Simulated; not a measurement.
# PtSe2 on HfS2: bands of a van der Waals stack

On which sheet do the band edges of PtSe2 on HfS2 lie?

Calculated with an electronic-structure code; DFT, PBEsol, plane-wave PAW, default files, scalar-relativistic, in the first sound run; inputs show where later runs differ.

### Step 1. Set-up

The cell holds 6 atoms: 2 Se, 1 Pt, 2 S and 1 Hf. Cell: a = 3.682 Å, b = 3.682 Å, c = 22.540 Å, α = 90.0°, β = 90.0°, γ = 120.0°. It derives from PtSe2 and HfS2. How the cell was made: stack; lower: HfS2; upper: PtSe2; cells lower: 1; cells upper: 1; strain percent: 1.13. Regions: upper, 3 atoms (2 Se and 1 Pt); lower, 3 atoms (2 S and 1 Hf). Vacuum lies along c.

### Step 2. Relaxing the atoms

Levels and vacuum steps follow bond lengths, so the atoms are relaxed first. A dipole correction cancels the field between unlike faces. A dispersion term is on, which sets the spacing of the sheets.

Contents of input.yaml:

```yaml
crystal:
  lattice:
    - [3.68183209, 0.0, 0.0]
    - [-1.840916045, 3.1885601224, 0.0]
    - [0.0, 0.0, 22.5398062442]
  atoms:
    - { symbol: Se, position: [0.666666667, 0.333333334, 0.689438324] }
    - { symbol: Pt, position: [0.0, 0.0, 0.633293209] }
    - { symbol: Se, position: [0.333333333, 0.666666666, 0.577148095] }
    - { symbol: S, position: [0.333333333, 0.666666667, 0.437395341] }
    - { symbol: Hf, position: [0.0, 0.0, 0.373978508] }
    - { symbol: S, position: [0.666666667, 0.333333333, 0.310561676] }
kpoints:
  mp_grid: { grid: [12, 12, 1] }
scf:
  occupations: { method: fermi_dirac, width: 0.02 }
  n_extra_bands: 8
hamiltonian:
  xc: pbesol
  pseudopotentials: { kind: paw }
  dispersion: d3bj
output:
  forces: true
  write_potential: true
  volumetric_format: []
efield:
  axis: 3
  dipole_correction: true
relax:
  f_tol: 0.03
  max_steps: 45
```

Launch:

```sh
> dft run input.yaml --threads 8 --pin off --max-ram 14336MiB --backend cpu --events-out ev --progress --plain --runs-dir out
```

Numbers of over 12 decimals in the logs are rounded to 6 here.

The log of the run:

```text
scf.n_extra_bands = 8 over 44 filled bands (N_el = 88.0): the run solves 52 bands
Engine: dft, aarch64-unknown-linux-gnu
Pseudopotentials: kind: paw
Pseudopotential: Se, paw, valence charge 16, recommended cutoff 420 eV (normal), Se.paw
Pseudopotential: Pt, paw, valence charge 18, recommended cutoff 420 eV (normal), Pt.paw
Pseudopotential: S, paw, valence charge 6, recommended cutoff 420 eV (normal), S.paw
Pseudopotential: Hf, paw, valence charge 26, recommended cutoff 420 eV (normal), Hf.paw
Functional definition: PBEsol
  exchange = pbesol_x
  correlation = pbesol_c
Crystal: 6 atoms, lattice volume = 264.612 Å³
Basis set: ecut = 420 eV, 5163 PW (Γ), exchange–correlation on 50×50×320 points (8 copies of the dense FFT grid, shifted against one another)
Bands: 52, of which v1, the nominal top of the filled ones, is band 44 counted from 1 (43 counted from 0)
Symmetry: 6 space group operations
Space group: P3m1 (ITA 156), of the structure as read, at distance tolerance 6.4e-5 Å
k-points: 19 of 144 (time reversal used)
Non-local potential: Se, projectors of the file, l = 0: 2, l = 1: 2, l = 2: 3, l = 3: 1
Non-local potential: Pt, projectors of the file, l = 0: 3, l = 1: 2, l = 2: 2, l = 3: 1
Non-local potential: S, projectors of the file, l = 0: 2, l = 1: 2, l = 2: 2
Non-local potential: Hf, projectors of the file, l = 0: 3, l = 1: 2, l = 2: 2, l = 3: 3
PAW form: soft (Blöchl's): semilocal exchange-correlation on the pseudo side does not see the compensation charge
PAW frozen core: Se, regenerated for the run's functional, and the local potential with it (the file was generated under x = pbe(κ = 0.804, μ = 0.219515), c = pbe(β = 0.066725))
PAW frozen core: Pt, regenerated for the run's functional, and the local potential with it (the file was generated under x = pbe(κ = 0.804, μ = 0.219515), c = pbe(β = 0.066725))
PAW frozen core: S, regenerated for the run's functional, and the local potential with it (the file was generated under x = pbe(κ = 0.804, μ = 0.219515), c = pbe(β = 0.066725))
PAW frozen core: Hf, regenerated for the run's functional, and the local potential with it (the file was generated under x = pbe(κ = 0.804, μ = 0.219515), c = pbe(β = 0.066725))
PAW one-centre angular grid: Se, 590 points (default); XC on 64 Gauss nodes
PAW one-centre angular grid: Pt, 590 points (default); XC on 64 Gauss nodes
PAW one-centre angular grid: S, 110 points (default); XC on 64 Gauss nodes
PAW one-centre angular grid: Hf, 590 points (default); XC on 64 Gauss nodes
Initial density: superposition of atomic densities (neutral atoms: chi_scale 0, normalization atom), corrected by the library's trained network
Initial wavefunctions: pseudopotential atomic-orbital guess
Functional: x = pbesol(κ = 0.804, μ = 0.123457), c = pbesol(β = 0.046)
SCF iter   1: F=—  HF=-40607.388523 eV  |F-HF|=—  |Δ(HF+E_count)|=         —  Δρ=3.35e-3  dr2=6.28e-2  ethr=1.77e-3  p=0.043 e·Å  D=2.94e-2 V/Å  ΔV_dip=-0.66 eV  dr2_dipole=7.16e-3  V_vac-E_F(+/−)=5.00/5.66 eV  ⟨swp⟩=8.6  Hψ=3985  notcnv=0
efield: sawtooth ramp at fractional position 0.9500 (placed from the atoms, in the widest stretch of the axis that holds none; the zero of the levels goes with the place), width 0.1000; the density the first Hamiltonian is built on has a dipole p = 0.043 e·Å; the dipole correction subtracts the counter field D = 2.94e-2 V/Å, which shifts the + side's vacuum level by -0.66 eV against the − side's; the planar-averaged density in the ramp window peaks in size at 5.7e-5 e/Å³
preconditioner: auto → Resta (q_TF=auto, 2.271 Å⁻¹)  ε∞=3.5  [insulator: Δε(μ)=0.800 eV  Ē_g=10.507 eV  σ=0.020 eV  W_gap=1.00  n_scr=70 (ndim 8)  ℏωp=16.5 eV  f_vac=0.510  D(μ)=0.00/eV (n_scr^D=0)  ε∞_Penn≈3.5  vacuum switching on, ρ_ref=8.0e-3 e/Å³]
SCF iter   2: F=—  HF=-40607.380503 eV  |F-HF|=—  |Δ(HF+E_count)|=   8.02e-3  Δρ=1.33e-3  dr2=1.11e-2  ethr=7.14e-5  p=0.020 e·Å  D=1.40e-2 V/Å  ΔV_dip=-0.32 eV  dr2_dipole=2.00e-3  V_vac-E_F(+/−)=5.17/5.49 eV  ⟨swp⟩=3.0  Hψ=1655  notcnv=0  defer=58
SCF iter   3: F=—  HF=-40607.380481 eV  |F-HF|=—  |Δ(HF+E_count)|=   2.20e-5  Δρ=8.21e-4  dr2=9.43e-3  ethr=1.26e-5  p=0.033 e·Å  D=2.23e-2 V/Å  ΔV_dip=-0.50 eV  dr2_dipole=4.37e-3  V_vac-E_F(+/−)=5.05/5.55 eV  ⟨swp⟩=2.3  Hψ=1512  notcnv=0  defer=58
SCF iter   4: F=—  HF=-40607.379583 eV  |F-HF|=—  |Δ(HF+E_count)|=   8.98e-4  Δρ=3.89e-4  dr2=9.74e-4  ethr=1.07e-5  p=0.023 e·Å  D=1.55e-2 V/Å  ΔV_dip=-0.35 eV  dr2_dipole=1.58e-4  V_vac-E_F(+/−)=5.15/5.50 eV  ⟨swp⟩=2.0  Hψ=1161  notcnv=0  defer=58
SCF iter   5: F=—  HF=-40607.379600 eV  |F-HF|=—  |Δ(HF+E_count)|=   1.73e-5  Δρ=1.61e-4  dr2=1.22e-4  ethr=1.11e-6  p=0.023 e·Å  D=1.60e-2 V/Å  ΔV_dip=-0.36 eV  dr2_dipole=8.17e-6  V_vac-E_F(+/−)=5.13/5.49 eV  ⟨swp⟩=2.2  Hψ=1228  notcnv=0  defer=58
SCF iter   6: F=—  HF=-40607.379612 eV  |F-HF|=—  |Δ(HF+E_count)|=   1.18e-5  Δρ=5.94e-5  dr2=2.35e-5  ethr=1.39e-7  p=0.024 e·Å  D=1.65e-2 V/Å  ΔV_dip=-0.37 eV  dr2_dipole=4.02e-10  V_vac-E_F(+/−)=5.13/5.50 eV  ⟨swp⟩=2.0  Hψ=1407  notcnv=0  defer=58
SCF iter   7: F=-40607.379615 eV  HF=-40607.379616 eV  |F-HF|=8.39e-7  |Δ(HF+E_count)|=   4.37e-6  Δρ=2.46e-5  dr2=2.96e-6  ethr=2.56e-8  p=0.024 e·Å  D=1.64e-2 V/Å  ΔV_dip=-0.37 eV  dr2_dipole=3.03e-7  V_vac-E_F(+/−)=5.12/5.50 eV  ⟨swp⟩=11.8  Hψ=9244  notcnv=0
SCF 1 converged in 7 iterations: F = -40607.379615 eV  dr2 = 2.96e-6
  greatest PAW one-centre occupation: 1.000 electrons in one spin orbital (limit 2), on the Pt atom at site 1 (counted from 0), in its partial waves of l = 0
relax step   1: F+E_penalty+E_count = -40607.37961545 eV  Δ(F+E_penalty+E_count) = +0.000e0 eV  max|allowed force component| = 4.612e-1 eV/Å  Δτ_max = 0.0000 Å  (7 SCF iters, dr2 threshold 2.25e-5 eV, accepted)
Initial density: handed on by an earlier stage of this run
Initial wavefunctions: those handed on with the density
iter 1 solved again at ethr=1.79e-4 eV; its pass at ethr=3.10e-3 eV (dr2=1.57e-1 eV) is discarded
SCF iter   1: F=—  HF=-40607.417236 eV  |F-HF|=—  |Δ(HF+E_count)|=         —  Δρ=1.26e-2  dr2=1.60e-1  ethr=1.79e-4  p=0.024 e·Å  D=1.64e-2 V/Å  ΔV_dip=-0.37 eV  dr2_dipole=1.94e-4  V_vac-E_F(+/−)=5.20/5.57 eV  ⟨swp⟩=2.0  Hψ=3841  notcnv=0  defer=57
[...]
preconditioner: auto → Resta (q_TF=auto, 2.271 Å⁻¹)  ε∞=3.5  [insulator: Δε(μ)=0.792 eV  Ē_g=10.461 eV  σ=0.020 eV  W_gap=1.00  n_scr=70 (ndim 8)  ℏωp=16.5 eV  f_vac=0.507  D(μ)=0.00/eV (n_scr^D=0)  ε∞_Penn≈3.5  vacuum switching on, ρ_ref=7.9e-3 e/Å³]
SCF iter   2: F=—  HF=-40607.413672 eV  |F-HF|=—  |Δ(HF+E_count)|=   5.79e-3  Δρ=2.78e-3  dr2=7.07e-3  ethr=3.85e-5  p=0.013 e·Å  D=8.93e-3 V/Å  ΔV_dip=-0.20 eV  dr2_dipole=5.46e-4  V_vac-E_F(+/−)=5.20/5.40 eV  ⟨swp⟩=2.9  Hψ=1526  notcnv=0  defer=58
SCF iter   3: F=—  HF=-40607.412940 eV  |F-HF|=—  |Δ(HF+E_count)|=   7.31e-4  Δρ=1.09e-3  dr2=2.78e-3  ethr=8.03e-6  p=0.022 e·Å  D=1.49e-2 V/Å  ΔV_dip=-0.34 eV  dr2_dipole=4.48e-4  V_vac-E_F(+/−)=5.15/5.49 eV  ⟨swp⟩=2.0  Hψ=1446  notcnv=0  defer=58
SCF iter   4: F=—  HF=-40607.412630 eV  |F-HF|=—  |Δ(HF+E_count)|=   3.10e-4  Δρ=1.99e-4  dr2=3.06e-4  ethr=3.15e-6  p=0.018 e·Å  D=1.22e-2 V/Å  ΔV_dip=-0.27 eV  dr2_dipole=1.35e-4  V_vac-E_F(+/−)=5.19/5.46 eV  ⟨swp⟩=2.0  Hψ=1485  notcnv=0  defer=58
SCF iter   5: F=—  HF=-40607.412617 eV  |F-HF|=—  |Δ(HF+E_count)|=   1.37e-5  Δρ=1.20e-4  dr2=2.14e-4  ethr=3.48e-7  p=0.020 e·Å  D=1.38e-2 V/Å  ΔV_dip=-0.31 eV  dr2_dipole=5.25e-5  V_vac-E_F(+/−)=5.17/5.48 eV  ⟨swp⟩=2.1  Hψ=1349  notcnv=0  defer=58
SCF iter   6: F=-40607.412598 eV  HF=-40607.412600 eV  |F-HF|=2.05e-6  |Δ(HF+E_count)|=   1.70e-5  Δρ=5.24e-5  dr2=8.95e-6  ethr=2.04e-8  p=0.019 e·Å  D=1.33e-2 V/Å  ΔV_dip=-0.30 eV  dr2_dipole=1.32e-6  V_vac-E_F(+/−)=5.18/5.48 eV  ⟨swp⟩=11.1  Hψ=8610  notcnv=0
SCF 3 converged in 6 iterations: F = -40607.412598 eV  dr2 = 8.95e-6
  Residual-converged pass: ⟨swp⟩=1.1  Hψ=1065  notcnv=0  max |occ|·‖R‖ = 7.0e-9 eV (tolerance 1.0e-8 eV)  dr2=8.95e-6  dr2_onsite=3.02e-7  max |Δocc| = 4.8e-19
relax step   3: F+E_penalty+E_count = -40607.41259756 eV  Δ(F+E_penalty+E_count) = -2.745e-2 eV  max|allowed force component| = 2.736e-2 eV/Å  Δτ_max = 0.0897 Å  (6 SCF iters, dr2 threshold 1.80e-5 eV, accepted)
iter 1 solved again at ethr=1.02e-8 eV; its pass at ethr=3.10e-3 eV (dr2=8.95e-6 eV) is discarded
SCF iter   1: F=—  HF=-40607.412620 eV  |F-HF|=—  |Δ(HF+E_count)|=         —  Δρ=5.24e-5  dr2=8.95e-6  ethr=1.02e-8  p=0.019 e·Å  D=1.33e-2 V/Å  ΔV_dip=-0.30 eV  dr2_dipole=1.32e-6  V_vac-E_F(+/−)=5.18/5.48 eV  ⟨swp⟩=1.0  Hψ=2432  notcnv=0  defer=58
efield: sawtooth ramp at fractional position 0.9500 (handed on by an earlier solve), width 0.1000; the density the first Hamiltonian is built on has a dipole p = 0.019 e·Å; the dipole correction subtracts the counter field D = 1.33e-2 V/Å, which shifts the + side's vacuum level by -0.30 eV against the − side's; the planar-averaged density in the ramp window peaks in size at 1.0e-5 e/Å³
preconditioner: auto → Resta (q_TF=auto, 2.271 Å⁻¹)  ε∞=3.5  [insulator: Δε(μ)=0.795 eV  Ē_g=10.463 eV  σ=0.020 eV  W_gap=1.00  n_scr=70 (ndim 8)  ℏωp=16.5 eV  f_vac=0.507  D(μ)=0.00/eV (n_scr^D=0)  ε∞_Penn≈3.5  vacuum switching on, ρ_ref=7.9e-3 e/Å³]
SCF iter   2: F=—  HF=-40607.412601 eV  |F-HF|=—  |Δ(HF+E_count)|=   1.96e-5  Δρ=2.99e-5  dr2=4.04e-6  ethr=1.02e-8  p=0.019 e·Å  D=1.31e-2 V/Å  ΔV_dip=-0.29 eV  dr2_dipole=7.65e-7  V_vac-E_F(+/−)=5.18/5.47 eV  ⟨swp⟩=2.0  Hψ=1168  notcnv=0  defer=58
SCF iter   3: F=—  HF=-40607.412602 eV  |F-HF|=—  |Δ(HF+E_count)|=   9.56e-7  Δρ=2.06e-5  dr2=4.16e-6  ethr=4.59e-9  p=0.019 e·Å  D=1.32e-2 V/Å  ΔV_dip=-0.30 eV  dr2_dipole=1.44e-6  V_vac-E_F(+/−)=5.18/5.48 eV  ⟨swp⟩=2.0  Hψ=1196  notcnv=0  defer=58
SCF iter   4: F=—  HF=-40607.412602 eV  |F-HF|=—  |Δ(HF+E_count)|=   2.90e-7  Δρ=9.04e-6  dr2=7.42e-7  ethr=4.59e-9  p=0.019 e·Å  D=1.31e-2 V/Å  ΔV_dip=-0.30 eV  dr2_dipole=3.72e-8  V_vac-E_F(+/−)=5.18/5.48 eV  ⟨swp⟩=2.0  Hψ=1108  notcnv=0  defer=58
SCF iter   5: F=-40607.412602 eV  HF=-40607.412602 eV  |F-HF|=2.12e-8  |Δ(HF+E_count)|=   1.08e-7  Δρ=3.10e-6  dr2=4.77e-8  ethr=1.14e-10  p=0.019 e·Å  D=1.31e-2 V/Å  ΔV_dip=-0.30 eV  dr2_dipole=1.30e-10  V_vac-E_F(+/−)=5.18/5.48 eV  ⟨swp⟩=9.0  Hψ=7264  notcnv=0
SCF 4 converged in 5 iterations: F = -40607.412602 eV  dr2 = 4.77e-8
relax step   4: F+E_penalty+E_count = -40607.41260217 eV  Δ(F+E_penalty+E_count) = -4.617e-6 eV  max|allowed force component| = 2.756e-2 eV/Å  Δτ_max = 0.0000 Å  (5 SCF iters, accepted)
NSCF: frozen V_eff on 19 k-points
the band table was solved once a step of the walk had ended and its energy, with any forces and stress, was formed, with the checks that follow a solve (5073 applications of the Hamiltonian). They found nothing against the state; the energy, forces and stress were not computed again (output.eigenvalues in the input reference)
WARN: The output density's exchange-correlation potential varies sharply where the density is thin. Do not read a vacuum level from v_tot or v_xc, or from such a field of the output density. On a cell that repeats whose density bears no net charge and no dipole along the vacuum's axis use v_es (v_loc + v_h of the components); under efield.dipole_correction with no amplitude use v_es + v_field, which holds any externa [...]
SCF converged after 5 iterations
Free energy (F): -40607.412602 eV
Harris-Foulkes:  -40607.412602 eV  (|F-HF|=2.12e-8)
Internal energy: -40607.412602 eV  (E = F + TS)
E sigma→0 (E₀):  -40607.412602 eV
Fermi energy:    2.650154 eV
Dipole field:    D = 0.013079 V/Å  (p = 0.019126 e·Å, saw-weighted, corrected)
Work function:   Φ+ = 5.1813 eV   Φ− = 5.4761 eV
Levels:          The Fermi level and band energies are counted from a zero that moves with the ramp; work functions are not
--- Per-component energies (eV) ---
  E_band       = -1946.479875
  E_kinetic    = 1508.977798
  E_local      = -76685.962348  (includes V_loc(G=0)·N_el)
  E_nonlocal   = -2162.586993
  E_hartree    = 37388.772819
  E_xc         = -956.291828
  E_vxc        = -938.370263  (∫ρ·V_xc dr)
  E_paw        = -21027.736619  (= ΣΔE_a)
  E_vpaw       = 1554.440816  (= ΣTr[D̂ρ^β])
  E_aug_tail   = -0.000987  (compensation charges beyond the density's cutoff)
  E_efield     = 0.000125  (sawtooth field / dipole correction)
  E_vefield    = -0.564191  (∫n·V_field dr)
  E_ewald      = 21325.328056
  E_disp       = -1.591498  (pairwise vdW)
  E_core_change = 3.678872  (= ΣΔE_core)
  E_smearing   = -0.000000  (= −TS)
  E_closure    = -0.000000  (closes the sum)
  Σ components = -40607.412602   (vs F -40607.412602, Δ=0.00e0)
--- Forces (eV/Å), atoms counted from 1 ---
  atom   1  Se    -0.00000000    -0.00000000     0.01846699
  atom   2  Pt     0.00000000     0.00000000    -0.00122683
  atom   3  Se    -0.00000000     0.00000000    -0.01193066
  atom   4  S      0.00000000     0.00000000     0.02755793
  atom   5  Hf    -0.00000000     0.00000000    -0.00801722
  atom   6  S      0.00000000    -0.00000000    -0.02487624
  max |Σ_I F_I| component: 2.60e-5 eV/Å
--- Band table (eV; the first three rows and the last of 19) ---
  k-point 0: bands = [... 40 lower, 1.5826, 1.8460, 2.1125, 2.1125, 3.6239, 3.6239, 4.5563, 5.2176, ... 4 higher]
  k-point 1: bands = [... 40 lower, 1.3838, 1.8776, 2.1157, 2.1596, 3.6727, 3.8769, 4.6680, 4.7430, ... 4 higher]
  k-point 2: bands = [... 40 lower, 1.0569, 1.9001, 2.0407, 2.2360, 3.5585, 3.8155, 4.3952, 4.8690, ... 4 higher]
  k-point 18: bands = [... 40 lower, -0.0787, -0.0262, 1.1143, 1.2432, 3.9195, 3.9548, 4.2253, 5.2794, ... 4 higher]
--- Relaxed structure (4 steps of the walk, 4 accepted, 0 SCFs on fresh bases) ---
  F+E_penalty+E_count = -40607.41260217 eV   max|allowed force component| = 2.756e-2 eV/Å
  atoms:
    - { symbol: Se, position: [0.666667, 0.333333, 0.694026] }
    - { symbol: Pt, position: [3.942760606206906e-19, 7.885521212414095e-19, 0.636308] }
    - { symbol: Se, position: [0.333333, 0.666667, 0.578811] }
    - { symbol: S, position: [0.333333, 0.666667, 0.432834] }
    - { symbol: Hf, position: [-3.914637630930825e-19, -7.829275261861546e-19, 0.370986] }
    - { symbol: S, position: [0.666667, 0.333333, 0.308850] }
```

Run time: 11 s. Hardware: 8 threads of Arm Neoverse V2, shared host; peak memory 1.1 GiB.

Step by step:

| step | energy less that of the first step (eV) | largest force component (eV/Å) |
| --- | --- | --- |
| 1 | 0.0000 | 0.4612 |
| 2 | -0.0055 | 0.5360 |
| 3 | -0.0330 | 0.0274 |
| 4 | -0.0330 | 0.0276 |

The run keeps the 6 symmetry operations that it works with, so distortions that break them were not tested.

The atoms that moved most (Å):

| atom | dx | dy | dz | length |
| --- | --- | --- | --- | --- |
| Se1 | 0.000 | 0.000 | 0.103 | 0.103 |
| S4 | 0.000 | 0.000 | -0.103 | 0.103 |
| Pt2 | 0.000 | 0.000 | 0.068 | 0.068 |
| Hf5 | 0.000 | 0.000 | -0.067 | 0.067 |
| S6 | 0.000 | 0.000 | -0.039 | 0.039 |
| Se3 | 0.000 | 0.000 | 0.037 | 0.037 |

The relaxed structure:

```xyz
6
Lattice="3.6818 0.0000 0.0000 -1.8409 3.1886 0.0000 0.0000 0.0000 22.5398" Properties=species:S:1:pos:R:3
Se    1.8409    1.0629   15.6432
Pt    0.0000    0.0000   14.3422
Se    0.0000    2.1257   13.0463
S     0.0000    2.1257    9.7560
Hf    0.0000    0.0000    8.3619
S     1.8409    1.0629    6.9614
```

Numbers from this step:

- free energy: -40607.4126 eV
- Fermi energy: 2.650 eV
- symmetry operations: 6
- gap on the k-mesh: 0.7945 eV
- ionisation potential, upper face: 5.595 eV
- upper vacuum level less the lowest empty level (Kohn–Sham affinity): 4.800 eV
- ionisation potential, lower face: 5.890 eV

The relaxation ends 5.5 meV an atom lower, with a largest force component of 0.028 eV/Å.

(Continued in part 2 of 4.)

[Logs are printed without paths, hosts, clocks, repeated set-up lines and the standing remarks that a program may print on its own settings, such as how far it seeks lower states.]

[Hosts, paths, dates, database ids (printed as entryN), source tags and the programs' standing remarks are cut or masked in the printed files.]

[Maps of the electrostatic potential energy from the program leave out the sawtooth potential of an applied field or a dipole correction, so their vacuum need not be flat; work functions include it.]
